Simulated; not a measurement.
**Fe(100) / 1 layer Pt(100) / Fe(100): resistance against film thickness**

Aim: what a thin film of another metal adds to the resistance, first Fe(100) / 1 layer Pt(100) / Fe(100).

Program: an electronic-structure code. Level of theory: plane-wave DFT, PBE, PAW files, collinear spin; ballistic transport by layer matching (Landauer), zero bias; PAW set soft_1. Results are calculated unless marked as measured.

### 1. The structure

The cell holds 14 atoms: 13 Fe and 1 Pt. Its edges and angles: a = 2.866 Å, b = 2.866 Å, c = 20.467 Å, α = 90.0°, β = 90.0°, γ = 90.0°. It derives from Fe and Pt. Regions: lead, 13 atoms (13 Fe); films, 1 atom (1 Pt). The structure is stacked along c, and the current runs across the ab planes.

As a file:

```cif
data_structure
_symmetry_space_group_name_H-M 'P 1'
_symmetry_Int_Tables_number 1
_cell_length_a 2.8665
_cell_length_b 2.8665
_cell_length_c 20.4675
_cell_angle_alpha 90.000
_cell_angle_beta 90.000
_cell_angle_gamma 90.000
_cell_volume 168.18
loop_
_atom_site_label
_atom_site_type_symbol
_atom_site_fract_x
_atom_site_fract_y
_atom_site_fract_z
_atom_site_occupancy
Fe1 Fe 0.00000 0.00000 0.03501 1
Fe2 Fe 0.50000 0.50000 0.10504 1
Fe3 Fe 0.00000 0.00000 0.17506 1
Fe4 Fe 0.50000 0.50000 0.24509 1
Fe5 Fe 0.00000 0.00000 0.31512 1
Fe6 Fe 0.50000 0.50000 0.38514 1
Pt7 Pt 0.00000 0.00000 0.46499 1
Fe8 Fe 0.50000 0.50000 0.54483 1
Fe9 Fe 0.00000 0.00000 0.61486 1
Fe10 Fe 0.50000 0.50000 0.68488 1
Fe11 Fe 0.00000 0.00000 0.75491 1
Fe12 Fe 0.50000 0.50000 0.82494 1
Fe13 Fe 0.00000 0.00000 0.89496 1
Fe14 Fe 0.50000 0.50000 0.96499 1
```

### 2. With 1 layer

The film is laid into the lead at the lead's in-plane lattice, and the cell closes on the lead's own image. The mesh across the current, 26×26, is finer than the density's, because channels open and close sharply across the zone. Energies from -1 to 1 eV in steps of 0.036 eV cover the slope of the Fermi function at 300 K, so the program can form a conductance.

Input file input.yaml:

```yaml
crystal:
  lattice:
    - [2.8665, 0.0, 0.0]
    - [0.0, 2.8665, 0.0]
    - [0.0, 0.0, 20.4674882111]
  atoms:
    - { symbol: Fe, position: [0.0, 0.0, 0.0350128454], spin: 3.0 }
    - { symbol: Fe, position: [0.5, 0.5, 0.1050385361], spin: 3.0 }
    - { symbol: Fe, position: [0.0, 0.0, 0.1750642269], spin: 3.0 }
    - { symbol: Fe, position: [0.5, 0.5, 0.2450899176], spin: 3.0 }
    - { symbol: Fe, position: [0.0, 0.0, 0.3151156084], spin: 3.0 }
    - { symbol: Fe, position: [0.5, 0.5, 0.3851412992], spin: 3.0 }
    - { symbol: Pt, position: [0.0, 0.0, 0.4649871546] }
    - { symbol: Fe, position: [0.5, 0.5, 0.5448330101], spin: 3.0 }
    - { symbol: Fe, position: [0.0, 0.0, 0.6148587008], spin: 3.0 }
    - { symbol: Fe, position: [0.5, 0.5, 0.6848843916], spin: 3.0 }
    - { symbol: Fe, position: [0.0, 0.0, 0.7549100824], spin: 3.0 }
    - { symbol: Fe, position: [0.5, 0.5, 0.8249357731], spin: 3.0 }
    - { symbol: Fe, position: [0.0, 0.0, 0.8949614639], spin: 3.0 }
    - { symbol: Fe, position: [0.5, 0.5, 0.9649871546], spin: 3.0 }
magnetization:
  spin_polarized: true
kpoints:
  mp_grid: { grid: [13, 13, 2] }
hamiltonian:
  xc: pbe
  pseudopotentials: { kind: paw, paw: { folder: soft_1 } }
scf:
  occupations: { method: fermi_dirac, width: 0.1 }
output:
  transmission: { leads: [[0, 1]], kmesh: [26, 26], e_range: [-1.0, 1.0], de: 0.036 }
  write_potential: true
  write_density: true
  volumetric_format: npy
  elf: true
```

On the command line:

```bash
$ dft run input.yaml --threads 4 --pin off --max-ram 8192MiB --backend cpu --events-out ev --progress --plain --runs-dir out
```

Numbers of over 12 decimals in the logs are rounded to 6 here.

What it wrote:

```text
Engine: dft, x86_64-unknown-linux-gnu
Pseudopotentials: kind: paw
Pseudopotential: Fe, paw, valence charge 16, recommended cutoff 420 eV (normal), soft_1/Fe.paw
Pseudopotential: Pt, paw, valence charge 18, recommended cutoff 420 eV (normal), soft_1/Pt.paw
Functional definition: PBE
  parameter kappa = 0.804
  parameter beta = 0.066725
  exchange = pbe_x(kappa = kappa, mu = beta*pi^2/3)
  correlation = pbe_c(beta = beta)
Crystal: 14 atoms, lattice volume = 168.178 Å³
Basis set: ecut = 420 eV, 3289 PW (Γ)
Bands: 159, of which v1, the nominal top of the filled ones, is band 113 counted from 1 (112 counted from 0)
Symmetry: 16 space group operations
Space group: P4/mmm (ITA 123), of the structure as read, at distance tolerance 5.5e-5 Å
Magnetic group: BNS 123.339 (UNI 999), of the structure as read, at distance tolerance 5.5e-5 Å
k-points: 56 of 338
Non-local potential: Fe, projectors of the file, l = 0: 3, l = 1: 2, l = 2: 3, l = 3: 1
Non-local potential: Pt, projectors of the file, l = 0: 3, l = 1: 2, l = 2: 2, l = 3: 1
PAW form: soft (Blöchl's): semilocal exchange-correlation on the pseudo side does not see the compensation charge
PAW one-centre angular grid: Fe, 590 points (default); XC on 64 Gauss nodes
PAW one-centre angular grid: Pt, 590 points (default); XC on 64 Gauss nodes
Initial density: superposition of atomic densities (chi_scale 0.1, normalization cell, long waves of neutral atoms (reshape's long-wave potential 5.62 eV rms, cloud 2.68 Å wide))
Starting moments: Σ|m| = 39 μB on 13 of 14 sites
Initial wavefunctions: pseudopotential atomic-orbital guess
Functional: x = pbe(κ = 0.804, μ = 0.219515), c = pbe(β = 0.066725)
SCF iter   1: F=—  HF=-70780.090116 eV  |F-HF|=—  |Δ(HF+E_count)|=         —  Δρ=1.15e-1 (↑1.15e-1 ↓1.10e-1)  dr2=7.35e2  dr2_m=2.70e0  M=30.064 μB ∫|m|=31.299 μB  β_m=0.30  ethr=3.10e-3  ⟨swp⟩=4.7  Hψ=54390  notcnv=0  defer=840
Mixer restart at iter 1: flushing history
preconditioner: auto → Kerker (q_TF=auto, 2.866 Å⁻¹)  [metal: Δε(μ)=0.010 eV  Ē_g=8.091 eV  σ=0.100 eV  W_gap=0.03  n_scr=70 (ndim 8)  ℏωp=30.6 eV  f_vac=0.000  D(μ)=9.48/eV (n_scr^D=100)]
spin=Collinear: Kerker preconditioning applied to the charge; magnetization (m = ρ↑ − ρ↓) channel mixes plain (no charge-response kernel on spin).
SCF iter   2: F=—  HF=-70769.719100 eV  |F-HF|=—  |Δ(HF+E_count)|=    1.04e1  Δρ=4.81e-2 (↑4.11e-2 ↓4.81e-2)  dr2=1.06e2  dr2_m=1.28e0  M=31.234 μB ∫|m|=32.049 μB  β_m=0.36  ethr=3.10e-3  ⟨swp⟩=2.9  Hψ=31011  notcnv=0  defer=2034
SCF iter   3: F=—  HF=-70770.279090 eV  |F-HF|=—  |Δ(HF+E_count)|=   5.60e-1  Δρ=2.94e-2 (↑2.64e-2 ↓2.94e-2)  dr2=2.15e1  dr2_m=9.36e-1  M=32.233 μB ∫|m|=33.319 μB  β_m=0.54  ethr=3.10e-3  ⟨swp⟩=2.1  Hψ=26543  notcnv=0  defer=2083
SCF iter   4: F=—  HF=-70771.787696 eV  |F-HF|=—  |Δ(HF+E_count)|=    1.51e0  Δρ=1.12e-2 (↑1.12e-2 ↓9.94e-3)  dr2=1.24e1  dr2_m=6.20e-2  M=31.599 μB ∫|m|=33.067 μB  β_m=0.51  ethr=3.10e-3  ⟨swp⟩=2.5  Hψ=28763  notcnv=0  defer=2118
SCF iter   5: F=—  HF=-70771.444498 eV  |F-HF|=—  |Δ(HF+E_count)|=   3.43e-1  Δρ=1.37e-2 (↑9.85e-3 ↓1.37e-2)  dr2=4.28e0  dr2_m=1.16e-1  M=31.685 μB ∫|m|=33.327 μB  β_m=0.53  ethr=3.10e-3  ⟨swp⟩=2.0  Hψ=21777  notcnv=0  defer=2160
SCF iter   6: F=—  HF=-70771.427694 eV  |F-HF|=—  |Δ(HF+E_count)|=   1.68e-2  Δρ=6.00e-3 (↑4.13e-3 ↓6.00e-3)  dr2=1.04e0  dr2_m=1.49e-2  M=31.430 μB ∫|m|=32.972 μB  β_m=0.70  ethr=1.90e-3  ⟨swp⟩=2.0  Hψ=21240  notcnv=0  defer=2163
SCF iter   7: F=—  HF=-70771.431583 eV  |F-HF|=—  |Δ(HF+E_count)|=   3.89e-3  Δρ=7.49e-3 (↑7.49e-3 ↓3.52e-3)  dr2=8.01e-1  dr2_m=2.28e-2  M=30.866 μB ∫|m|=32.474 μB  β_m=0.74  ethr=4.59e-4  ⟨swp⟩=2.1  Hψ=30386  notcnv=0  defer=2169
SCF iter   8: F=—  HF=-70771.421490 eV  |F-HF|=—  |Δ(HF+E_count)|=   1.01e-2  Δρ=5.04e-3 (↑5.04e-3 ↓2.65e-3)  dr2=8.38e-2  dr2_m=9.80e-3  M=31.082 μB ∫|m|=32.680 μB  β_m=0.58  ethr=3.54e-4  ⟨swp⟩=2.2  Hψ=23220  notcnv=0  defer=2167
SCF iter   9: F=—  HF=-70771.410705 eV  |F-HF|=—  |Δ(HF+E_count)|=         —  Δρ=1.69e-3 (↑1.69e-3 ↓7.13e-4)  dr2=8.53e-3  dr2_m=1.21e-3  M=31.141 μB ∫|m|=32.729 μB  β_m=0.58  ethr=3.71e-5  ⟨swp⟩=2.1  Hψ=23824  notcnv=0  defer=2167
[...]
SCF iter  11: F=—  HF=-70771.410899 eV  |F-HF|=—  |Δ(HF+E_count)|=   2.21e-4  Δρ=6.09e-4 (↑6.09e-4 ↓3.64e-4)  dr2=3.12e-3  dr2_m=7.53e-5  M=31.153 μB ∫|m|=32.740 μB  β_m=0.66  ethr=1.76e-6  ⟨swp⟩=1.0  Hψ=17809  notcnv=0  defer=2162
SCF iter  12: F=—  HF=-70771.410709 eV  |F-HF|=—  |Δ(HF+E_count)|=   1.91e-4  Δρ=3.27e-4 (↑3.27e-4 ↓2.67e-4)  dr2=4.15e-4  dr2_m=6.39e-5  M=31.138 μB ∫|m|=32.726 μB  β_m=0.61  ethr=1.38e-6  ⟨swp⟩=2.0  Hψ=21701  notcnv=0  defer=2162
SCF iter  13: F=—  HF=-70771.410783 eV  |F-HF|=—  |Δ(HF+E_count)|=   7.46e-5  Δρ=9.13e-5 (↑9.13e-5 ↓9.05e-5)  dr2=4.11e-5  dr2_m=8.20e-6  M=31.143 μB ∫|m|=32.730 μB  β_m=0.77  ethr=1.84e-7  ⟨swp⟩=2.0  Hψ=21749  notcnv=0  defer=2162
SCF iter  14: F=—  HF=-70771.410807 eV  |F-HF|=—  |Δ(HF+E_count)|=   2.39e-5  Δρ=9.06e-5 (↑9.06e-5 ↓4.10e-5)  dr2=2.36e-5  dr2_m=2.37e-6  M=31.141 μB ∫|m|=32.726 μB  β_m=0.67  ethr=1.82e-8  ⟨swp⟩=2.0  Hψ=24681  notcnv=0  defer=2162
SCF iter  15: F=—  HF=-70771.410805 eV  |F-HF|=—  |Δ(HF+E_count)|=   2.38e-6  Δρ=2.69e-5 (↑2.69e-5 ↓1.74e-5)  dr2=3.44e-6  dr2_m=2.71e-7  M=31.144 μB ∫|m|=32.729 μB  β_m=0.72  ethr=1.04e-8  ⟨swp⟩=2.0  Hψ=23724  notcnv=0  defer=2162
SCF iter  16: F=—  HF=-70771.410805 eV  |F-HF|=—  |Δ(HF+E_count)|=   9.75e-8  Δρ=1.41e-5 (↑1.41e-5 ↓1.13e-5)  dr2=1.92e-6  dr2_m=1.33e-8  M=31.143 μB ∫|m|=32.728 μB  β_m=0.67  ethr=1.52e-9  ⟨swp⟩=2.0  Hψ=23219  notcnv=0  defer=2162
SCF iter  17: F=—  HF=-70771.410805 eV  |F-HF|=—  |Δ(HF+E_count)|=   6.33e-8  Δρ=8.60e-6 (↑8.60e-6 ↓7.50e-6)  dr2=4.60e-7  dr2_m=9.98e-9  M=31.143 μB ∫|m|=32.728 μB  β_m=0.58  ethr=8.49e-10  ⟨swp⟩=2.0  Hψ=22405  notcnv=0  defer=2162
SCF iter  18: F=—  HF=-70771.410805 eV  |F-HF|=—  |Δ(HF+E_count)|=   7.56e-8  Δρ=4.09e-6 (↑4.09e-6 ↓3.21e-6)  dr2=7.24e-8  dr2_m=8.15e-9  M=31.143 μB ∫|m|=32.728 μB  β_m=0.69  ethr=2.03e-10  ⟨swp⟩=2.0  Hψ=23056  notcnv=0  defer=2162
SCF iter  19: F=—  HF=-70771.410805 eV  |F-HF|=—  |Δ(HF+E_count)|=   6.75e-9  Δρ=2.62e-6 (↑2.62e-6 ↓1.89e-6)  dr2=5.27e-8  dr2_m=2.00e-9  M=31.143 μB ∫|m|=32.728 μB  β_m=0.76  ethr=3.20e-11  ⟨swp⟩=2.0  Hψ=21292  notcnv=0  defer=2162
SCF iter  20: F=-70771.410805 eV  HF=-70771.410805 eV  |F-HF|=6.51e-8  |Δ(HF+E_count)|=   3.89e-9  Δρ=3.23e-6 (↑1.77e-6 ↓3.23e-6)  dr2=6.67e-8  dr2_m=1.28e-9  M=31.143 μB ∫|m|=32.728 μB  ethr=2.33e-11  ⟨swp⟩=8.7  Hψ=71424  notcnv=0
SCF 1 converged in 20 iterations: F = -70771.410805 eV  dr2 = 6.67e-8
  greatest PAW one-centre occupation: 1.001 electrons in one spin orbital (limit 2), on the Fe atom at site 7 (counted from 0), in its partial waves of l = 1
transmission: 714 of 7140 steps passed
transmission: 1428 of 7140 steps passed
[...]
transmission: 7140 of 7140 steps passed
SCF converged after 20 iterations
Magnetization: 31.1433 μB (128.5716 up, 97.4284 down)
Absolute magnetization: 32.7302 μB (∫|ρ↑−ρ↓|, with the PAW one-centre terms)
Spin contamination: 0.5597 ħ² per cell (⟨S²⟩ above its minimum at these occupations)
Per-site moments (μB) at R_I (Å): [(2.274822, 1.024016), (2.277795, 1.024016), (2.305530, 1.024016), (2.384268, 1.024016), (2.452317, 1.024016), (2.773428, 1.024016), (0.516962, 1.074019), (2.773428, 1.024016), (2.452317, 1.024016), (2.384268, 1.024016), (2.305530, 1.024016), (2.277795, 1.024016), (2.274822, 1.024016), (2.268935, 1.024016)]
Free energy (F): -70771.410805 eV
Harris-Foulkes:  -70771.410805 eV  (|F-HF|=6.51e-8)
Internal energy: -70770.957009 eV  (E = F + TS)
E sigma→0 (E₀):  -70771.183907 eV
Entropy (-TS):   -0.453796 eV (-32.414 meV/atom)
Fermi energy:    18.264082 eV
--- Per-component energies (eV) ---
  E_band       = -3037.518126
  E_kinetic    = 4880.898699
  E_local      = -29652.342790  (includes V_loc(G=0)·N_el)
  E_nonlocal   = 3971.849654
  E_hartree    = 12211.527820
  E_xc         = -1667.310289
  E_vxc        = -2114.483932  (∫ρ·V_xc dr)
  E_paw        = -27450.334207  (= ΣΔE_a)
  E_vpaw       = -4546.483916  (= ΣTr[D̂ρ^β])
  E_aug_tail   = -0.012665  (compensation charges beyond the density's cutoff)
  E_ewald      = -33065.233231
  E_smearing   = -0.453796  (= −TS)
  E_closure    = -0.000000  (closes the sum)
  Σ components = -70771.410805   (vs F -70771.410805, Δ=0.00e0)
--- Band table (eV; the first three rows and the last of 112) ---
  k-point 0 ↑: bands = [... 109 lower, 16.9550, 17.1258, 17.1555, 17.1555, 17.1891, 17.1924, 17.2294, 17.2294, ... 42 higher]
  k-point 1 ↑: bands = [... 109 lower, 16.9104, 16.9672, 16.9689, 16.9795, 17.1228, 17.2114, 17.2339, 17.4018, ... 42 higher]
  k-point 2 ↑: bands = [... 109 lower, 16.9423, 16.9766, 16.9844, 17.0822, 17.1144, 17.1552, 17.1809, 17.2779, ... 42 higher]
  k-point 55 ↓: bands = [... 109 lower, 20.0609, 20.0949, 20.1804, 20.1977, 20.2287, 20.2452, 20.2499, 20.2536, ... 42 higher]
--- Transmission ---
  basis      : 69 plane waves across, 34 finite elements along
  points     : 105, standing for a mesh of 26 x 26
  filling    : by the input's occupations and mesh, since the crystals that have channels conduct as metals do. If one of these is a semiconductor, that mesh has misplaced its level
  energies   : 56 from -1.000000 to 0.980000 eV about the Fermi level, 0.036000 eV apart; the leads are filled to 0.000000 eV, and channels, transmission and decay are at 0.008000 eV
  crystal 0  : Fe2, at the sites [0, 1], period 2.8665 Å, over 18.63 Å; its Hamiltonian steps by up to 6.2 meV
    offset         : up to 0.0000 Å between an atom of the period and one for which it stands
    filled         : 12.9 meV over the level at which it is neutral
    channels       : 1.997041e0 up, 8.964497e-1 down
    conductance    : 1.3608e15 S/m² at 300 K; may be off by some 0.0 % by where its bands' edges are placed, 3.0 % from the k-mesh, 1.2 % from the distance to neutral
    slowest decay  : 0.0642 /Å at (0.4615, 0.1154)
  junction   : crystal 0 to crystal 0, -0.00 to 17.60 Å
    transmission   : 1.022837e0 up, 3.429754e-1 down
    conductance    : 6.4474e14 S/m² at 300 K (6.7128e14 on every other point, 6.4507e14 on every other energy)
    error estimate : 0.1 % from the energy spacing and 0.9 % from band edges of the leads and from resonances (wavevectors taken as independent; lower de), 4.2 % from the k-mesh, 3.0 % from the steps of its leads' Hamiltonians or their offsets (lay more layers), 0.7 % from the distance to neutral
    resistance     : 7.9513e-4 Ω µm² beyond half of each lead's own
```

Run time: 18 min. Hardware: 4 threads of Intel Xeon Platinum 8259CL at 2.50GHz (Skylake/Cascade Lake), shared host; peak memory 2.4 GiB; 65 min of CPU time.

In the SCF lines HF is the Harris–Foulkes energy and dr2 the Hartree energy of the density residual, in eV; the loop may stop once dr2 is under the threshold and the program's other checks hold. Hψ counts applications of the Hamiltonian.

Numbers from this step:

- free energy: -70771.4108 eV
- energy at zero smearing: -70771.1839 eV
- Fermi energy: 18.26 eV
- magnetization: 31.14 μB
- absolute magnetization: 32.73 μB
- cell area: 8.217 Å²
- step of the lead's potential: 6.2 meV
- ballistic conductance of the lead: 1.36e15 S/m²
- estimated errors of the lead's conductance: 0, 3, 1.2 % (band edges, k-mesh, distance from neutral)
- lead conductance per cell: 1.443 G₀
- conductance of the junction: 6.45e14 S/m²
- junction conductance per cell: 0.6837 G₀
- estimated errors of the junction's conductance: 0.1, 0.9, 4.2, 3, 0.7 % (energy step, band edges, k-mesh, leads' steps, distance from neutral)
- area resistance that the stack adds (contact term taken off, spin by spin): 0.7951 fΩ m²

Per spin. Table of transmission, zone mean by energy, zero at the Fermi level:

```
energy (eV)   T up  T down
     -1.000   1.24   0.689
     -0.964   1.21   0.664
     -0.892   1.31   0.723
     -0.856   1.44   0.751
     -0.784   1.43   0.801
     -0.748   1.46   0.797
     -0.712   1.49   0.796
     -0.676   1.46   0.780
     -0.640   1.45   0.764
     -0.568   1.41   0.719
     -0.532   1.41   0.695
     -0.460   1.30   0.644
     -0.424   1.29   0.608
     -0.352   1.26   0.560
     -0.316   1.21   0.557
     -0.244   1.14   0.497
     -0.208   1.11   0.453
     -0.136   1.08   0.363
     -0.100   1.07   0.353
     -0.028   1.04   0.341
      0.008   1.02   0.343
      0.080  0.988   0.323
      0.116  0.980   0.328
      0.188  0.973   0.351
      0.224  0.970   0.326
      0.296  0.955   0.335
      0.332  0.938   0.352
      0.404  0.952   0.335
      0.440  0.952   0.335
      0.512  0.984   0.319
      0.548   1.02   0.340
      0.620   1.04   0.404
      0.656   1.05   0.432
      0.728   1.05   0.503
      0.764   1.06   0.550
      0.836   1.06   0.711
      0.872   1.06   0.740
      0.944   1.07   0.746
      0.980   1.08   0.728
```

Per spin. Table of open channels, zone mean by energy, zero at the Fermi level:

```
energy (eV)  lead up  lead down
     -1.000     2.76       2.37
     -0.892     2.84       2.48
     -0.820     2.65       2.71
     -0.712     2.45       2.63
     -0.640     2.33       2.54
     -0.532     2.32       2.15
     -0.424     2.22       1.86
     -0.352     2.23       1.57
     -0.244     2.10       1.12
     -0.136     2.16      0.997
     -0.064     2.10      0.920
      0.008     2.00      0.896
      0.044     1.90      0.843
      0.116     1.61      0.867
      0.224     1.26      0.831
      0.332     1.00      0.902
      0.404     1.00      0.926
      0.512     1.03       1.03
      0.620     1.10       1.17
      0.692     1.11       1.27
      0.800     1.13       1.67
      0.872     1.12       1.83
      0.980     1.14       2.11
```

Transmission over k1 and k2. At 0.0080 eV from the Fermi level, spin up.

Ten even steps from '_' (0.00) to '@' (1.95):
```
@@@@%%--::**++====++++++++++++++++++====++**::--%%@@
@@%%----++**++++++++++++++++++++++++++++++**++----%%
%%----++******++++++++++++++++++++++++++******++----
**::++********++++++++++++++++++++++++++********++::
::************++++++++++++++++++++++++++************
__++++********++++++++++++++++++++++++++********++++
__==++++++++++++++++++++++++++++++++++++++++++++++==
__==++++++++++++++++++++++++++++++++++++++++++++++==
__++++++++++++++++++++++++++++++++++++++++++++++++++
__++++++++++++++++++++++++++++++++++++++++++++++++++
__++++++++++++++++++++++++++++++++++++++++++++++++++
__++++++++++++++++++++++++++++++++++++++++++++++++++
__++++++++++++++++++++++++++++++++++++++++++++++++++
__++++++++++++++++++++++++++++++++++++++++++++++++++
__++++++++++++++++++++++++++++++++++++++++++++++++++
__++++++++++++++++++++++++++++++++++++++++++++++++++
__++++++++++++++++++++++++++++++++++++++++++++++++++
__==++++++++++++++++++++++++++++++++++++++++++++++==
__==++++++++++++++++++++++++++++++++++++++++++++++==
__++++********++++++++++++++++++++++++++********++++
::************++++++++++++++++++++++++++************
**::++********++++++++++++++++++++++++++********++::
%%----++******++++++++++++++++++++++++++******++----
@@%%----++**++++++++++++++++++++++++++++++**++----%%
@@@@%%--::**++====++++++++++++++++++====++**::--%%@@
@@@@@@%%**::______________________________::**%%@@@@
```
Columns: k1 (b1) from -0.5 to 0.462; rows upwards: k2 (b2) from -0.5 to 0.462.

Open channels over k1 and k2. At 0.0080 eV from the Fermi level, spin up.

Ten even steps from '0' (0.00) to '9' (4.00):
```
55522552222277722222552255
55225552222777772222555225
52255555222777772225555522
52555555522777772255555552
55555555522777772255555555
05555555552777772555555555
02255555555777775555555522
02225555555977795555555222
02222255555577755555522222
02222225555557555555222222
02777777955955595597777772
97777777775599955777777777
57777777777599957777777777
97777777775599955777777777
02777777955955595597777772
02222225555557555555222222
02222255555577755555522222
02225555555977795555555222
02255555555777775555555522
05555555552777772555555555
55555555522777772255555555
52555555522777772255555552
52255555222777772225555522
55225552222777772222555225
55522552222277722222552255
55555500000095900000055555
```
Columns: k1 (b1) from -0.5 to 0.462; rows upwards: k2 (b2) from -0.5 to 0.462.

Transmission over k1 and k2. At 0.0080 eV from the Fermi level, spin down.

Values, 12 rows by 16 columns, each cell a mean:
```
0.78 0.08 0.00 0.00 0.00 0.00 0.18 1.11 1.57 0.78 0.00 0.00 0.00 0.00 0.01 0.18
0.00 0.00 0.00 0.00 0.00 0.03 0.05 0.32 0.78 0.15 0.06 0.01 0.00 0.00 0.00 0.00
0.00 0.00 0.00 0.00 0.07 0.30 0.24 0.26 0.49 0.18 0.30 0.22 0.03 0.00 0.00 0.00
0.00 0.00 0.01 0.14 0.36 0.32 0.35 0.82 0.86 0.62 0.26 0.39 0.30 0.05 0.00 0.00
0.50 0.26 0.04 0.17 0.25 0.46 0.97 0.95 0.89 1.00 0.85 0.29 0.23 0.10 0.10 0.32
1.72 1.30 0.70 0.42 0.63 0.88 0.90 0.88 1.13 0.90 0.90 0.85 0.42 0.58 0.85 1.59
1.26 0.86 0.28 0.13 0.45 0.80 0.97 0.93 0.87 0.95 0.95 0.68 0.27 0.17 0.45 1.05
0.06 0.00 0.02 0.23 0.33 0.27 0.73 0.93 0.89 0.90 0.53 0.26 0.32 0.13 0.01 0.00
0.00 0.00 0.00 0.04 0.25 0.39 0.23 0.60 0.70 0.39 0.28 0.38 0.16 0.01 0.00 0.00
0.00 0.00 0.00 0.00 0.01 0.14 0.16 0.18 0.58 0.11 0.20 0.07 0.00 0.00 0.00 0.00
0.22 0.01 0.00 0.00 0.00 0.00 0.08 0.62 1.02 0.40 0.01 0.00 0.00 0.00 0.00 0.01
1.38 0.49 0.00 0.00 0.00 0.00 0.31 1.36 1.79 1.02 0.05 0.00 0.00 0.00 0.10 0.74
```
Columns: k1 (b1) from -0.5 to 0.462; rows upwards: k2 (b2) from -0.5 to 0.462.

[end of part 1 of 3]

[Logs are printed without paths, hosts, clocks, repeated set-up lines and the standing remarks that a program may print on its own settings, such as how far it seeks lower states.]

[Hosts, paths, dates, database ids (printed as entryN), source tags and the programs' standing remarks are cut or masked in the printed files.]
